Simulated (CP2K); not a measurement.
# NEXAFS of 3-aminopyridine from linear-response TDDFT, part 2 of 2

Aim: the absorption lines of gas-phase 3-aminopyridine (C K edge), atom by atom, and how they depend on functional, basis and the core-level correction.

CP2K 2026.2; core excitations of 3-aminopyridine by linear-response TDDFT with core-valence separation.

So far. Step 2 (Geometry): The optimisation converged. Bond lengths (Å): N1–C2 1.394, C2–C3 1.405, C2–C7 1.413, C3–C4 1.393, C4–C5 1.398, C5–N6 1.345, N6–C7 1.338, N–H 1.015, C–H 1.090 to 1.096.

## (4) GW2X correction, C K edge

Level of this step: core excitations by linear-response TDDFT with core-valence separation, all-electron GAPW, PBEh(45%), GW2X correction of the core level (CP2K).

Changed: GW2X switched on. The orbitals of the earlier run with this functional and basis are copied in, so most of the SCF is skipped.

run.inp

```
&GLOBAL
  PROJECT mol
  RUN_TYPE ENERGY
  PRINT_LEVEL LOW
  PREFERRED_DIAG_LIBRARY SCALAPACK
&END GLOBAL
&FORCE_EVAL
  &DFT
    BASIS_SET_FILE_NAME EMSL_BASIS_SETS
    POTENTIAL_FILE_NAME POTENTIAL
    AUTO_BASIS RI_XAS MEDIUM
    CHARGE 0
    &MGRID
      CUTOFF 300
      REL_CUTOFF 50
      NGRIDS 5
    &END MGRID
    &QS
      METHOD GAPW
    &END QS
    &POISSON
      PERIODIC NONE
      PSOLVER WAVELET
    &END POISSON
    &SCF
      SCF_GUESS RESTART
      EPS_SCF 1.0E-07
      MAX_SCF 60
    &END SCF
    &XC
      &XC_FUNCTIONAL
        &HYB_GGA_XC_PBEH
          _BETA 0.45
        &END HYB_GGA_XC_PBEH
      &END XC_FUNCTIONAL
      &HF
        FRACTION 0.45
        &MEMORY
          MAX_MEMORY 4800
        &END MEMORY
      &END HF
    &END XC
    &XAS_TDP
      &DONOR_STATES
        DEFINE_EXCITED BY_INDEX
        ATOM_LIST 2 3 4 5 7
        STATE_TYPES 1s 1s 1s 1s 1s
        N_SEARCH 7
        LOCALIZE
      &END DONOR_STATES
      TAMM_DANCOFF T
      N_EXCITED 30
      GRID C 150 200
      &KERNEL
        RI_REGION 3
        &XC_FUNCTIONAL
          &HYB_GGA_XC_PBEH
            _BETA 0.45
          &END HYB_GGA_XC_PBEH
        &END XC_FUNCTIONAL
        &EXACT_EXCHANGE
          FRACTION 0.45
        &END EXACT_EXCHANGE
      &END KERNEL
      &GW2X
      &END GW2X
    &END XAS_TDP
    &LOCALIZE
    &END LOCALIZE
  &END DFT
  &SUBSYS
    &CELL
      ABC 14 14 14
      PERIODIC NONE
    &END CELL
    &TOPOLOGY
      &CENTER_COORDINATES
      &END CENTER_COORDINATES
    &END TOPOLOGY
    &COORD
      N     2.129768   -0.078379    0.513389
      C     0.785625    0.038391    0.161232
      C    -0.128924   -1.007163    0.370143
      C    -1.471184   -0.802084    0.060153
      C    -1.875821    0.436363   -0.447229
      N    -1.017518    1.450829   -0.656264
      C     0.271286    1.246679   -0.359339
      H     2.760840    0.581790    0.069212
      H     2.506041   -1.021051    0.534991
      H     0.211227   -1.961240    0.776718
      H    -2.199610   -1.598474    0.212784
      H    -2.921214    0.625871   -0.697937
      H     0.949485    2.088468   -0.537853
    &END COORD
    &KIND N
      BASIS_SET aug-cc-pVDZ
      POTENTIAL ALL
    &END KIND
    &KIND C
      BASIS_SET aug-cc-pVDZ
      POTENTIAL ALL
    &END KIND
    &KIND H
      BASIS_SET aug-cc-pVDZ
      POTENTIAL ALL
    &END KIND
  &END SUBSYS
&END FORCE_EVAL
```

The run is started by

```bash
$ OMP_NUM_THREADS=2 cp2k.psmp -i run.inp -o run.out
```

Numbers of over 12 decimals in the logs are rounded to 6 here.

Log:

```text
 [... SCF ...]
 Total energy:                                              -303.350130
 [...]
  # Start of calculations for donor state of type 1s for atom   4 of kind C
    The following localized MO(s) have been associated with the donor state(s)
    based on the overlap with the components of a minimal STO basis:
                                             Spin   MO index     overlap(sum)
                                                1          7          0.97992
    The next best overlap for spin 1 is 0.00000 for MO with index    1
    Mulliken population analysis retricted to the associated MO(s) yields:
                                                  Spin  MO index     charge
                                                     1         7      0.979
    - GW2X correction for donor MO with spin  1 and MO index    7:
                             iteration                convergence (eV)
                                     1                       11.128165
                                     2                        2.172712
                                     3                        0.031462
                                     4                        0.000006
      Final GW2X shift for this donor MO (eV):   5.773368
    Calculations done:
    First singlet XAS excitation energy (eV):                287.173475
    Ionization potentials for XPS (GW2X):                    292.011900
  # Start of calculations for donor state of type 1s for atom   5 of kind C
    The following localized MO(s) have been associated with the donor state(s)
    based on the overlap with the components of a minimal STO basis:
                                             Spin   MO index     overlap(sum)
                                                1          5          0.98512
    The next best overlap for spin 1 is 0.00000 for MO with index    1
    Mulliken population analysis retricted to the associated MO(s) yields:
                                                  Spin  MO index     charge
                                                     1         5      0.984
    - GW2X correction for donor MO with spin  1 and MO index    5:
                             iteration                convergence (eV)
[...]
Final GW2X shift for this donor MO (eV):   5.657273
    Calculations done:
    First singlet XAS excitation energy (eV):                287.604773
    Ionization potentials for XPS (GW2X):                    292.252208
  # Computing the RI 3-center Exchange integrals for batch    2(/   3) of 1 atoms of kind: C
  # Start of calculations for donor state of type 1s for atom   7 of kind C
    The following localized MO(s) have been associated with the donor state(s)
    based on the overlap with the components of a minimal STO basis:
                                             Spin   MO index     overlap(sum)
[...]
The next best overlap for spin 1 is 0.00000 for MO with index    1
    Mulliken population analysis retricted to the associated MO(s) yields:
                                                  Spin  MO index     charge
[...]
- GW2X correction for donor MO with spin  1 and MO index    4:
                             iteration                convergence (eV)
[...]
Final GW2X shift for this donor MO (eV):   5.574048
    Calculations done:
    First singlet XAS excitation energy (eV):                287.369860
    Ionization potentials for XPS (GW2X):                    292.342136
  # Computing the RI 3-center Exchange integrals for batch    3(/   3) of 2 atoms of kind: C
  # Start of calculations for donor state of type 1s for atom   2 of kind C
    The following localized MO(s) have been associated with the donor state(s)
    based on the overlap with the components of a minimal STO basis:
                                             Spin   MO index     overlap(sum)
[...]
The next best overlap for spin 1 is 0.00000 for MO with index    1
    Mulliken population analysis retricted to the associated MO(s) yields:
                                                  Spin  MO index     charge
[...]
- GW2X correction for donor MO with spin  1 and MO index    3:
                             iteration                convergence (eV)
[...]
Final GW2X shift for this donor MO (eV):   5.655997
    Calculations done:
    First singlet XAS excitation energy (eV):                288.356692
    Ionization potentials for XPS (GW2X):                    293.082802
  # Start of calculations for donor state of type 1s for atom   3 of kind C
    The following localized MO(s) have been associated with the donor state(s)
    based on the overlap with the components of a minimal STO basis:
                                             Spin   MO index     overlap(sum)
                                                1          6          0.97827
    The next best overlap for spin 1 is 0.00000 for MO with index    1
    Mulliken population analysis retricted to the associated MO(s) yields:
                                                  Spin  MO index     charge
                                                     1         6      0.977
    - GW2X correction for donor MO with spin  1 and MO index    6:
                             iteration                convergence (eV)
[...]
3                        0.032916
                                     4                        0.000006
      Final GW2X shift for this donor MO (eV):   5.697352
    Calculations done:
    First singlet XAS excitation energy (eV):                287.068943
    Ionization potentials for XPS (GW2X):                    292.069549
  !===========================================================================!
  !     End of TDDFPT driven X-rays absorption spectroscopy calculations      !
  !===========================================================================!
 ENERGY| Total FORCE_EVAL ( QS ) energy [hartree]           -301.747450
```

Elapsed: 48 s, on 2 threads of Arm Neoverse V2, shared host; peak memory 2.8 GiB; 86 s of CPU time.

The closing ENERGY line (-301.747 Ha) differs from the SCF total energy (-303.350 Ha); it is printed after the GW2X step and isn't used here.

Against PBEh(45%) in aug-cc-pVDZ, the leading lines move by +5.66 eV (C2, to 288.36), +5.70 eV (C3, to 287.07), +5.77 eV (C4, to 287.17), +5.66 eV (C5, to 287.61) and +5.57 eV (C7, to 287.37).

```csv
atom,GW2X shift (eV),core ionisation energy (eV),leading line (eV),term value (eV)
C2,5.66,293.08,288.36,4.72
C3,5.70,292.07,287.07,5.00
C4,5.77,292.01,287.17,4.84
C5,5.66,292.25,287.61,4.64
C7,5.57,292.34,287.37,4.97
```

## (5) Another basis, C K edge

Changed: basis from aug-cc-pVDZ to aug-pc-1.

run.inp

```
&GLOBAL
  PROJECT mol
  RUN_TYPE ENERGY
  PRINT_LEVEL LOW
  PREFERRED_DIAG_LIBRARY SCALAPACK
&END GLOBAL
&FORCE_EVAL
  &DFT
    BASIS_SET_FILE_NAME EMSL_BASIS_SETS
    POTENTIAL_FILE_NAME POTENTIAL
    AUTO_BASIS RI_XAS MEDIUM
    CHARGE 0
    &MGRID
      CUTOFF 300
      REL_CUTOFF 50
      NGRIDS 5
    &END MGRID
    &QS
      METHOD GAPW
    &END QS
    &POISSON
      PERIODIC NONE
      PSOLVER WAVELET
    &END POISSON
    &SCF
      SCF_GUESS ATOMIC
      EPS_SCF 1.0E-07
      MAX_SCF 60
    &END SCF
    &XC
      &XC_FUNCTIONAL
        &HYB_GGA_XC_PBEH
          _BETA 0.45
        &END HYB_GGA_XC_PBEH
      &END XC_FUNCTIONAL
      &HF
        FRACTION 0.45
        &MEMORY
          MAX_MEMORY 4800
        &END MEMORY
      &END HF
    &END XC
    &XAS_TDP
      &DONOR_STATES
        DEFINE_EXCITED BY_INDEX
        ATOM_LIST 2 3 4 5 7
        STATE_TYPES 1s 1s 1s 1s 1s
        N_SEARCH 7
        LOCALIZE
      &END DONOR_STATES
      TAMM_DANCOFF T
      N_EXCITED 30
      GRID C 150 200
      &KERNEL
        RI_REGION 3
        &XC_FUNCTIONAL
          &HYB_GGA_XC_PBEH
            _BETA 0.45
          &END HYB_GGA_XC_PBEH
        &END XC_FUNCTIONAL
        &EXACT_EXCHANGE
          FRACTION 0.45
        &END EXACT_EXCHANGE
      &END KERNEL
    &END XAS_TDP
    &LOCALIZE
    &END LOCALIZE
  &END DFT
  &SUBSYS
    &CELL
      ABC 14 14 14
      PERIODIC NONE
    &END CELL
    &TOPOLOGY
      &CENTER_COORDINATES
      &END CENTER_COORDINATES
    &END TOPOLOGY
    &COORD
      N     2.129768   -0.078379    0.513389
      C     0.785625    0.038391    0.161232
      C    -0.128924   -1.007163    0.370143
      C    -1.471184   -0.802084    0.060153
      C    -1.875821    0.436363   -0.447229
      N    -1.017518    1.450829   -0.656264
      C     0.271286    1.246679   -0.359339
      H     2.760840    0.581790    0.069212
      H     2.506041   -1.021051    0.534991
      H     0.211227   -1.961240    0.776718
      H    -2.199610   -1.598474    0.212784
      H    -2.921214    0.625871   -0.697937
      H     0.949485    2.088468   -0.537853
    &END COORD
    &KIND N
      BASIS_SET aug-pc-1
      POTENTIAL ALL
    &END KIND
    &KIND C
      BASIS_SET aug-pc-1
      POTENTIAL ALL
    &END KIND
    &KIND H
      BASIS_SET aug-pc-1
      POTENTIAL ALL
    &END KIND
  &END SUBSYS
&END FORCE_EVAL
```

Log:

```text
 [... SCF ...]
 Total energy:                                              -303.262561
 [...]
  # Start of calculations for donor state of type 1s for atom   4 of kind C
    The following localized MO(s) have been associated with the donor state(s)
    based on the overlap with the components of a minimal STO basis:
                                             Spin   MO index     overlap(sum)
                                                1          7          0.98769
[...]
Mulliken population analysis retricted to the associated MO(s) yields:
                                                  Spin  MO index     charge
                                                     1         6      0.986
    Calculations done:
    First singlet XAS excitation energy (eV):                281.131314
  !===========================================================================!
  !     End of TDDFPT driven X-rays absorption spectroscopy calculations      !
  !===========================================================================!
 ENERGY| Total FORCE_EVAL ( QS ) energy [hartree]           -303.262561
```

Wall time 1.8 min (2 threads); peak memory 2.6 GiB; 3.3 min of CPU time.

Against PBEh(45%) in aug-cc-pVDZ, the leading lines move by -0.26 eV (C2, to 282.44), -0.24 eV (C3, to 281.13), -0.26 eV (C4, to 281.14), -0.26 eV (C5, to 281.69) and -0.25 eV (C7, to 281.55); the strength of C2's goes from 0.0601 to 0.0631.

```csv
atom,energy (eV),states,"strength, one atom"
C2 (bonded to 2 C and N),282.44,1,0.0631
,285.30,1,0.0016
,286.01,1,0.0018
,286.24,1,0.0019
C3 (bonded to 2 C and H),281.13,1,0.0506
,284.01,1,0.0119
,284.83,1,0.0022
,285.24,1,0.0027
C4 (bonded to 2 C and H),281.14,1,0.0535
,283.10,1,0.0018
,284.01,1,0.0113
,284.80,1,0.0015
"C5 (bonded to C, N and H)",281.69,1,0.0553
,283.16,1,0.0017
,284.63,1,0.0093
,285.26,1,0.0019
"C7 (bonded to C, N and H)",281.55,1,0.0509
,283.72,1,0.0024
,284.65,1,0.0098
,285.38,1,0.0063
```

## (6) Full TDDFT, C K edge

Changed: the Tamm–Dancoff approximation dropped. The orbitals of the earlier run with this functional and basis are copied in, so most of the SCF is skipped.

run.inp

```
&GLOBAL
  PROJECT mol
  RUN_TYPE ENERGY
  PRINT_LEVEL LOW
  PREFERRED_DIAG_LIBRARY SCALAPACK
&END GLOBAL
&FORCE_EVAL
  &DFT
    BASIS_SET_FILE_NAME EMSL_BASIS_SETS
    POTENTIAL_FILE_NAME POTENTIAL
    AUTO_BASIS RI_XAS MEDIUM
    CHARGE 0
    &MGRID
      CUTOFF 300
      REL_CUTOFF 50
      NGRIDS 5
    &END MGRID
    &QS
      METHOD GAPW
    &END QS
    &POISSON
      PERIODIC NONE
      PSOLVER WAVELET
    &END POISSON
    &SCF
      SCF_GUESS RESTART
      EPS_SCF 1.0E-07
      MAX_SCF 60
    &END SCF
    &XC
      &XC_FUNCTIONAL
        &HYB_GGA_XC_PBEH
          _BETA 0.45
        &END HYB_GGA_XC_PBEH
      &END XC_FUNCTIONAL
      &HF
        FRACTION 0.45
        &MEMORY
          MAX_MEMORY 4800
        &END MEMORY
      &END HF
    &END XC
    &XAS_TDP
      &DONOR_STATES
        DEFINE_EXCITED BY_INDEX
        ATOM_LIST 2 3 4 5 7
        STATE_TYPES 1s 1s 1s 1s 1s
        N_SEARCH 7
        LOCALIZE
      &END DONOR_STATES
      TAMM_DANCOFF F
      N_EXCITED 30
      GRID C 150 200
      &KERNEL
        RI_REGION 3
        &XC_FUNCTIONAL
          &HYB_GGA_XC_PBEH
            _BETA 0.45
          &END HYB_GGA_XC_PBEH
        &END XC_FUNCTIONAL
        &EXACT_EXCHANGE
          FRACTION 0.45
        &END EXACT_EXCHANGE
      &END KERNEL
    &END XAS_TDP
    &LOCALIZE
    &END LOCALIZE
  &END DFT
  &SUBSYS
    &CELL
      ABC 14 14 14
      PERIODIC NONE
    &END CELL
    &TOPOLOGY
      &CENTER_COORDINATES
      &END CENTER_COORDINATES
    &END TOPOLOGY
    &COORD
      N     2.129768   -0.078379    0.513389
      C     0.785625    0.038391    0.161232
      C    -0.128924   -1.007163    0.370143
      C    -1.471184   -0.802084    0.060153
      C    -1.875821    0.436363   -0.447229
      N    -1.017518    1.450829   -0.656264
      C     0.271286    1.246679   -0.359339
      H     2.760840    0.581790    0.069212
      H     2.506041   -1.021051    0.534991
      H     0.211227   -1.961240    0.776718
      H    -2.199610   -1.598474    0.212784
      H    -2.921214    0.625871   -0.697937
      H     0.949485    2.088468   -0.537853
    &END COORD
    &KIND N
      BASIS_SET aug-cc-pVDZ
      POTENTIAL ALL
    &END KIND
    &KIND C
      BASIS_SET aug-cc-pVDZ
      POTENTIAL ALL
    &END KIND
    &KIND H
      BASIS_SET aug-cc-pVDZ
      POTENTIAL ALL
    &END KIND
  &END SUBSYS
&END FORCE_EVAL
```

Log:

```text
 [... SCF ...]
 Total energy:                                              -303.350130
 [...]
  # Start of calculations for donor state of type 1s for atom   4 of kind C
    The following localized MO(s) have been associated with the donor state(s)
    based on the overlap with the components of a minimal STO basis:
                                             Spin   MO index     overlap(sum)
                                                1          7          0.97992
[...]
Mulliken population analysis retricted to the associated MO(s) yields:
                                                  Spin  MO index     charge
                                                     1         6      0.977
    Calculations done:
    First singlet XAS excitation energy (eV):                281.370921
  !===========================================================================!
  !     End of TDDFPT driven X-rays absorption spectroscopy calculations      !
  !===========================================================================!
 ENERGY| Total FORCE_EVAL ( QS ) energy [hartree]           -303.350130
```

It took 44 s on 2 threads; peak memory 2.6 GiB; 81 s of CPU time.

Against PBEh(45%) in aug-cc-pVDZ, the leading lines stay where they were.

## (7) The C K edge level by level

```csv
level,exact exchange (%),C2 (eV),C3 (eV),C4 (eV),C5 (eV),C7 (eV)
PBEh(45%),45,282.70,281.37,281.40,281.95,281.80
PBEh(45%) + GW2X,45,288.36,287.07,287.17,287.61,287.37
```

Leading lines.

## (8) What came out

```json
{
 "C 1s ionisation energy, PBEh(45%) + GW2X": "C2 293.08, C3 292.07, C4 292.01, C5 292.25 and C7 292.34 eV",
 "C K edge, leading lines, PBEh(45%) + GW2X": "C2 288.36 eV, C3 287.07 eV, C4 287.17 eV, C5 287.61 eV and C7 287.37 eV"
}
```

What this shows: At PBEh(45%) + GW2X the leading lines run from C3 (bonded to 2 C and H) to C2 (bonded to 2 C and N) over 1.29 eV. Not shown: PBE at the C K edge, which gave a spurious low root or one that runs against the share of exact exchange. Lines are vertical, at one geometry, with no vibrational structure. GW2X ionisation energies and lines can be off by 1 to 2 eV either way, and a good line position may hide errors that cancel. These values hold no scalar relativity, about 0.1 eV for C 1s. Rydberg lines, and the discretised continuum above threshold, depend on the basis and the box.

[Banner, clock and machine lines of the logs are left out without a mark of their own.]

[Logs are printed without paths, hosts, clocks, repeated set-up lines and the standing remarks that a program may print on its own settings, such as how far it seeks lower states.]

[Hosts, paths, dates, database ids (printed as entryN), source tags and the programs' standing remarks are cut or masked in the printed files.]
